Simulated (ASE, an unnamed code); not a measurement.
## TiPt3(100)/TiO2(001) interface (64 atoms): a reference run and its variants

The cell holds 64 atoms: 20 Ti, 12 Pt and 32 O. Its edges and angles: a = 5.432 Å, b = 5.432 Å, c = 37.185 Å, α = 90.0°, β = 90.0°, γ = 90.0°. It derives from TiPt3 and TiO2. Cu3Au-type TiPt3(100), 2 repeat layers, 2 surface cells, strained -1.44 and -1.44 %; anatase TiO2(001), 2 layers, 2 cells, +1.48 and +1.48 %; outer planes 2.03 Å apart, 12 Å of vacuum above; not relaxed, displaced by a Gaussian of 0.02 Å. Regions: TiPt3, 16 atoms (4 Ti and 12 Pt); TiO2, 48 atoms (16 Ti and 32 O). Vacuum lies along c.

Geometry: as in the input.

Reference run: Kohn-Sham DFT, PBE, PAW (set soft_2), plane waves (unnamed code), cutoff 420 eV, k-mesh 3×3×1, gaussian smearing of 0.025 eV.

- r.m.s. force component: 0.4811 eV/Å
- spacing of highest filled and lowest empty level: 0.0101 eV
- SCF cycles: 25
- time: 6.6 min on 4 threads of Arm Neoverse V2, shared host

**Question.** The same geometry is run again with each of these changes. How far do the results move, and how long does each run take?
- functional RPBE
- Γ point alone
- cutoff 300 eV

Each row is set against the plane-wave reference (Kohn-Sham DFT, PBE, PAW (set soft_2), plane waves; r.m.s. force component 0.481 eV/Å). Energies are set beside the reference only for runs with its functional, potentials and electron count. Times are for 4 threads of Arm Neoverse V2, shared host. The reference's time includes Bader charges, ELF and grids, which some other runs skip.

| run | Δ force, r.m.s. (meV/Å) | share of r.m.s. force (%) | Δ energy (meV/atom) | cycles | time | host memory (GiB) |
| --- | --- | --- | --- | --- | --- | --- |
| reference | - | - | - | 25 | 6.6 min | 4.7 |
| functional RPBE | 51.6 | 10.7 | - | 26 | 4.2 min | 4.7 |
| Γ point alone | 525 | 109 | 285 | 44 | 38 s | 1.5 |
| cutoff 300 eV | 43.4 | 9.03 | 303 | 28 | 3 min | 5.0 |

The change to functional RPBE moves the forces by 52 meV/Å r.m.s. (11 %). Among numerical settings the force difference runs from 43 meV/Å (cutoff 300 eV) to 525 meV/Å (Γ point alone). The cell is under 6 Å thick along two periodic directions, so every atom has periodic images of itself close by, which move with it. The main run has no spin polarisation, so moments on Ti can't form in it, and no Hubbard term.

[Hosts, paths, dates, database ids (printed as entryN), source tags and the programs' standing remarks are cut or masked in the printed files.]
